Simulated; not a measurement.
# BP/AlN: a barrier between doped leads, part 2 of 4

How does the resistance of BP/AlN depend on the carrier density? The lead is BP zinc blende(001) and the layer set into it AlN zinc blende(001), on a common net of side 3.217 Å (+0.0 % and +3.4 % against typed lattice constants near PBE's). Layer spacings come from each crystal relaxed along the normal on that net, and the joins take bond lengths estimated from both crystals. The first steps treat the bulk crystals alone. PBEsol has lattice constants of its own, so the true strain differs.

PBEsol DFT, plane waves, PAW files (the session's first sound run).

So far. Step 3 (Band edges, strain -0.0001, crystal BP zinc blende(001)): The searched edges give 0.983 eV, as on the mesh.

### Step 4. Relaxing along the normal, strain 0.034, crystal AlN zinc blende(001)

System of this step: AlN. Symmetry: I-4m2, No. 119, tetragonal system. The conventional cell has a = 3.217 Å, b = 3.217 Å, c = 4.295 Å, α = 90.00°, β = 90.00°, γ = 90.00°. Nearest to Al lie 4 N at 1.93 Å. N has 4 Al at 1.93 Å nearest. Farther neighbours and most contacts between anions are not listed.

The crystal is held to the common net and relaxed along the normal.

File input.yaml:

```yaml
crystal:
  lattice:
    - [3.217, 0.0, 0.0]
    - [0.0, 3.217, 0.0]
    - [0.0, 0.0, 4.2953324789]
  atoms:
    - { symbol: Al, position: [0.0, 0.0, 0.0] }
    - { symbol: "N", position: [0.5, 0.0, 0.25] }
    - { symbol: Al, position: [0.5, 0.5, 0.5] }
    - { symbol: "N", position: [0.0, 0.5, 0.75] }
kpoints:
  mp_grid: { grid: [8, 8, 6] }
scf:
  occupations: { method: fixed }
  max_iter: 120
hamiltonian:
  xc: pbesol
output: {}
relax:
  f_tol: 0.01
  max_steps: 40
  cell: { fix: [a, b, angles] }
```

Launch:

```console
dft run input.yaml --threads 4 --pin off --max-ram 16384MiB --backend cpu --events-out ev --progress --plain --runs-dir out
```

Numbers of over 12 decimals in the logs are rounded to 6 here.

What it wrote:

```text
[...]
Crystal: 4 atoms, lattice volume = 44.453 Å³
Basis set: ecut = 420 eV, 855 PW (Γ), exchange–correlation on 48×48×60 points (8 copies of the dense FFT grid, shifted against one another)
Bands: 12, of which v1, the nominal top of the filled ones, is band 8 counted from 1 (7 counted from 0)
Symmetry: 16 space group operations
[...]
k-points: 60 of 384 (time reversal used)
[...]
SCF iter   1: F=—  HF=-1811.719024 eV  |F-HF|=—  |Δ(HF+E_count)|=         —  Δρ=9.91e-3  dr2=4.78e-2  ethr=1.77e-3  ⟨swp⟩=4.8  Hψ=3953  notcnv=0  defer=78
[...]
SCF iter   6: F=-1811.705703 eV  HF=-1811.705703 eV  |F-HF|=5.25e-11  |Δ(HF+E_count)|=   8.76e-9  Δρ=5.92e-7  dr2=5.48e-11  ethr=7.81e-11  ⟨swp⟩=1.7  Hψ=2159  notcnv=0
SCF 1 converged in 6 iterations: F = -1811.705703 eV  dr2 = 5.48e-11
[...]
relax step   1: F+E_penalty+E_count = -1811.70570295 eV  Δ(F+E_penalty+E_count) = +0.000e0 eV  max|allowed force component| = 2.060e-16 eV/Å  Δτ_max = 0.0000 Å  P = -10.611 GPa  Ω = 44.453 Å³  fix = [a, b, alpha, beta, gamma]  reactions: a -12.780, b -12.780 GPa  (6 SCF iters, dr2 threshold 1.00e-7 eV, accepted)
Crystal: 4 atoms, lattice volume = 43.768 Å³
Basis set: ecut = 420 eV, 847 PW (Γ), exchange–correlation on 48×48×60 points (8 copies of the dense FFT grid, shifted against one another)
[...]
SCF iter   5: F=-1811.727486 eV  HF=-1811.727486 eV  |F-HF|=4.19e-10  |Δ(HF+E_count)|=   2.09e-7  Δρ=2.21e-6  dr2=1.13e-9  ethr=2.50e-9  ⟨swp⟩=3.2  Hψ=1878  notcnv=0
SCF 2 converged in 5 iterations: F = -1811.727486 eV  dr2 = 1.13e-9
[...]
relax step   2: F+E_penalty+E_count = -1811.72748621 eV  Δ(F+E_penalty+E_count) = -2.178e-2 eV  max|allowed force component| = 1.197e-16 eV/Å  Δτ_max = 0.0000 Å  P = -8.158 GPa  Ω = 43.768 Å³  energy of the carried Pulay correction = +2.146e-3 eV  fix = [a, b, alpha, beta, gamma]  reactions: a -10.777, b -10.777 GPa  (5 SCF iters, dr2 threshold 4.00e-7 eV, accepted)
Crystal: 4 atoms, lattice volume = 43.172 Å³
Basis set: ecut = 420 eV, 837 PW (Γ), exchange–correlation on 48×48×60 points (8 copies of the dense FFT grid, shifted against one another)
[...]
SCF iter   5: F=-1811.734829 eV  HF=-1811.734829 eV  |F-HF|=1.38e-10  |Δ(HF+E_count)|=   1.58e-7  Δρ=1.98e-6  dr2=9.74e-10  ethr=2.29e-9  ⟨swp⟩=2.0  Hψ=2166  notcnv=0
SCF 3 converged in 5 iterations: F = -1811.734829 eV  dr2 = 9.74e-10
[...]
relax step   3: F+E_penalty+E_count = -1811.73482918 eV  Δ(F+E_penalty+E_count) = -7.343e-3 eV  max|allowed force component| = 1.071e-16 eV/Å  Δτ_max = 0.0000 Å  P = -5.908 GPa  Ω = 43.172 Å³  energy of the carried Pulay correction = +4.043e-3 eV  fix = [a, b, alpha, beta, gamma]  reactions: a -8.858, b -8.858 GPa  (5 SCF iters, dr2 threshold 4.00e-7 eV, accepted)
[...]
relax step   4: F+E_penalty+E_count = -1811.73167931 eV  Δ(F+E_penalty+E_count) = +3.150e-3 eV  max|allowed force component| = 1.036e-16 eV/Å  Δτ_max = 0.0000 Å  P = -6.040 GPa  Ω = 43.172 Å³  fix = [a, b, alpha, beta, gamma]  reactions: a -8.945, b -8.945 GPa  stress off target by 2.30e-1 GPa on what of the cell is left free  SCF on the basis re-selected at this cell (its energy is not comparable with the rows above)  (5 SCF iters)
[...]
relax step   5: F+E_penalty+E_count = -1811.73186435 eV  Δ(F+E_penalty+E_count) = -1.850e-4 eV  max|allowed force component| = 1.106e-16 eV/Å  Δτ_max = 0.0000 Å  P = -5.858 GPa  Ω = 43.125 Å³  energy of the carried Pulay correction = +1.515e-4 eV  fix = [a, b, alpha, beta, gamma]  reactions: a -8.788, b -8.788 GPa  (4 SCF iters, dr2 threshold 1.32e-7 eV, accepted)
[...]
SCF iter   4: F=-1811.731717 eV  HF=-1811.731717 eV  |F-HF|=1.52e-11  |Δ(HF+E_count)|=  4.52e-11  Δρ=2.92e-7  dr2=2.66e-11  ethr=1.00e-12  ⟨swp⟩=2.4  Hψ=2637  notcnv=0
SCF 6 converged in 4 iterations: F = -1811.731717 eV  dr2 = 2.66e-11
relax step   6: F+E_penalty+E_count = -1811.73171678 eV  Δ(F+E_penalty+E_count) = +1.476e-4 eV  max|allowed force component| = 1.145e-16 eV/Å  Δτ_max = 0.0000 Å  P = -5.861 GPa  Ω = 43.125 Å³  fix = [a, b, alpha, beta, gamma]  reactions: a -8.789, b -8.789 GPa  stress off target by 6.64e-3 GPa on what of the cell is left free  SCF on the basis re-selected at this cell (its energy is not comparable with the rows above)  (4 SCF iters)
[...]
SCF converged after 4 iterations
Free energy (F): -1811.731717 eV
[...]
Internal energy: -1811.731717 eV  (E = F + TS)
E sigma→0 (E₀):  -1811.731717 eV
Fermi energy:    6.753845 eV
[...]
--- Stress (GPa, compression-positive) ---
       -8.788726       0.000000       0.000000
        0.000000      -8.788726       0.000000
        0.000000       0.000000      -0.006644
  P = ⅓ Tr σ = -5.8614 GPa (-58.614 kbar)
--- Relaxed structure (4 steps of the walk, 4 accepted, 2 SCFs on fresh bases) ---
[...]
cell:  # Å, volume = 43.1249 Å³
    - [3.217, 0, 0]
    - [0, 3.217, 0]
    - [0, 0, 4.167025]
  atoms:
    - { symbol: Al, position: [0, 0, 0] }
    - { symbol: N, position: [0.5, 0, 0.250000] }
    - { symbol: Al, position: [0.5, 0.5, 0.500000] }
    - { symbol: N, position: [0, 0.5, 0.750000] }
```

Run time: 3.2 s. Hardware: 4 threads of Arm Neoverse V2, shared host; peak memory 0.34 GiB.

Relaxation path:

| step | energy less that of the first step (eV) | largest force component (eV/Å) | pressure (GPa) | volume (Å³) |
| --- | --- | --- | --- | --- |
| 1 | 0.0000 | 0.0000 | -10.61 | 44.45 |
| 2 | -0.0218 | 0.0000 | -8.16 | 43.77 |
| 3 | -0.0291 | 0.0000 | -5.91 | 43.17 |
| 4* | -0.0260 | 0.0000 | -6.04 | 43.17 |
| 5 | -0.0262 | 0.0000 | -5.86 | 43.12 |
| 6* | -0.0260 | 0.0000 | -5.86 | 43.12 |

Relaxation steps marked * repeat the geometry before them on a plane-wave basis chosen anew for their cell, so energy and pressure can jump there.

Forces are held to the 16 operations that the run works with; a distortion that breaks them can't arise in this run.

| conventional cell, symmetrised | before | after | change |
| --- | --- | --- | --- |
| a (Å) | 3.217 | 3.217 | +0.0 % |
| b (Å) | 3.217 | 3.217 | +0.0 % |
| c (Å) | 4.295 | 4.167 | -3.0 % |
| volume (Å³/atom) | 11.11 | 10.78 | -3.0 % |

The relaxed structure:

```xyz
4
Lattice="3.2170 0.0000 0.0000 0.0000 3.2170 0.0000 0.0000 0.0000 4.1670" Properties=species:S:1:pos:R:3 pbc="T T T"
Al    0.0000    0.0000    0.0000
N     1.6085    0.0000    1.0418
Al    1.6085    1.6085    2.0835
N     0.0000    1.6085    3.1253
```

Numbers from this step:

```
free energy  : -1811.7317 eV
Fermi energy : 6.754 eV
pressure     : -5.861 GPa
```

### Step 5. Band edges, strain 0.034, crystal AlN zinc blende(001)

The band edges of the next crystal.

Edit input.yaml of step 4 so:

```diff
@@ -4,3 +4,3 @@
     - [0.0, 3.217, 0.0]
-    - [0.0, 0.0, 4.2953324789]
+    - [0.0, 0.0, 4.1670247487]
   atoms:
@@ -12,2 +12,3 @@
   mp_grid: { grid: [8, 8, 6] }
+  band_path: { path: [VBM, CBM], npoints: 24 }
 scf:
@@ -17,6 +18,7 @@
   xc: pbesol
-output: {}
-relax:
-  f_tol: 0.01
-  max_steps: 40
-  cell: { fix: [a, b, angles] }
+output:
+  eigenvalues: true
+checkpoint:
+  write: AlN.run
+  compress: false
+  write_wavefunctions: false
```

What it wrote:

```text
[...]
Crystal: 4 atoms, lattice volume = 43.125 Å³
Basis set: ecut = 420 eV, 837 PW (Γ)
Bands: 12, of which v1, the nominal top of the filled ones, is band 8 counted from 1 (7 counted from 0)
Symmetry: 16 space group operations
[...]
k-points: 60 of 384 (time reversal used)
[...]
SCF iter   1: F=—  HF=-1811.744951 eV  |F-HF|=—  |Δ(HF+E_count)|=         —  Δρ=1.00e-2  dr2=4.70e-2  ethr=1.77e-3  ⟨swp⟩=4.9  Hψ=3983  notcnv=0  defer=88
[...]
SCF iter   6: F=-1811.731656 eV  HF=-1811.731656 eV  |F-HF|=5.32e-11  |Δ(HF+E_count)|=   7.15e-9  Δρ=6.03e-7  dr2=4.62e-11  ethr=5.16e-11  ⟨swp⟩=2.5  Hψ=3306  notcnv=0
SCF 1 converged in 6 iterations: F = -1811.731656 eV  dr2 = 4.62e-11
[...]
SCF converged after 6 iterations
Free energy (F): -1811.731656 eV
[...]
Internal energy: -1811.731656 eV  (E = F + TS)
E sigma→0 (E₀):  -1811.731656 eV
Fermi energy:    6.753866 eV
[...]
--- Band table (eV; the first three rows and the last of 60) ---
  k-point 0: bands = [... 4 lower, 4.3292, 6.4484, 6.4484, 6.7539, 9.5365, 10.3316, 13.9065, 18.6270]
  k-point 1: bands = [... 4 lower, 4.4465, 6.0810, 6.2735, 6.2735, 10.0629, 11.0772, 14.1265, 18.0732]
  k-point 2: bands = [... 4 lower, 4.7812, 4.8883, 5.8273, 5.8273, 11.3726, 12.2848, 14.7747, 16.9196]
  k-point 59: bands = [... 4 lower, 3.1092, 3.1092, 3.8201, 3.8201, 13.0370, 13.0370, 17.4966, 17.4966]
```

Wall time 1.7 s (4 threads); peak memory 0.32 GiB; 6 s of CPU time.

Numbers from this step:

```
gap on the k-mesh   : 2.783 eV
gap on path         : 2.783 eV, by band count; negative where bands overlap
edge places on path : 0, 0 1/A along the path
```

Levels at VBM (eV): -4.50, -2.42, -2.42, -0.31, -0.31, 0.00, 2.78, 3.58, 7.15.

The searched edges give 2.78 eV, as on the mesh.

[end of part 2 of 4]

[Logs are printed without paths, hosts, clocks, repeated set-up lines and the standing remarks that a program may print on its own settings, such as how far it seeks lower states.]

[Hosts, paths, dates, database ids (printed as entryN), source tags and the programs' standing remarks are cut or masked in the printed files.]
